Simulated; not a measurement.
# Calculated records

```cif
data_crtes
_symmetry_space_group_name_H-M 'P 1'
_symmetry_Int_Tables_number 1
_cell_length_a 3.3894
_cell_length_b 3.3894
_cell_length_c 21.2479
_cell_angle_alpha 90.000
_cell_angle_beta 90.000
_cell_angle_gamma 120.000
_cell_volume 211.40
loop_
_atom_site_label
_atom_site_type_symbol
_atom_site_fract_x
_atom_site_fract_y
_atom_site_fract_z
_atom_site_occupancy
Te1 Te 0.66667 0.33333 0.42357 1
Cr2 Cr 0.00000 0.00000 0.51839 1
S3 S 0.33333 0.66667 0.57643 1
_calc_subject '1T-CrSTe monolayer in a perpendicular field'
_calc_method 'plane-wave DFT, LDA+U, built-in PAW (and 1 further level or step)'
_calc_program 'unnamed code'
_calc_settings_of_one_run 'cutoff 420 eV, 18×18×1 k-mesh, smearing width 0.02585 eV, collinear spin, 1 layers, stack 1T-CrSTe monolayer, PAW set soft 2, Hubbard terms Cr d U_eff 4 eV, starting moments -0.13 2.94 -0.25 μB'
_calc_cost '9 runs, 3.7 min in all on 4 threads of Arm Neoverse V2, shared host (the runs of this entry)'
_calc_notes 'The run is spin-polarised, with a total moment of 2.92 μB a cell (absolute 3.93). The program’s warnings: filled band counts differ across k points, stability check not made and xc potential rough in thin density. There is no gap over 0.03 eV, with or without the field. Spin-orbit coupling is left out, which matters for the bands of elements this heavy.'
_calc_gap_without_field 'none'
_calc_work_function_upper_face '6.18 eV'
_calc_step_between_the_vacuum_levels '1.20 eV'
_calc_equivalent_conductor_thickness_atoms_held '5.60 Å'
```

[Logs are printed without paths, hosts, clocks, repeated set-up lines and the standing remarks that a program may print on its own settings, such as how far it seeks lower states.]

[Hosts, paths, dates, database ids (printed as entryN), source tags and the programs' standing remarks are cut or masked in the printed files.]

[Maps of the electrostatic potential energy from the program leave out the sawtooth potential of an applied field or a dipole correction, so their vacuum need not be flat; planar profiles and work functions include it.]
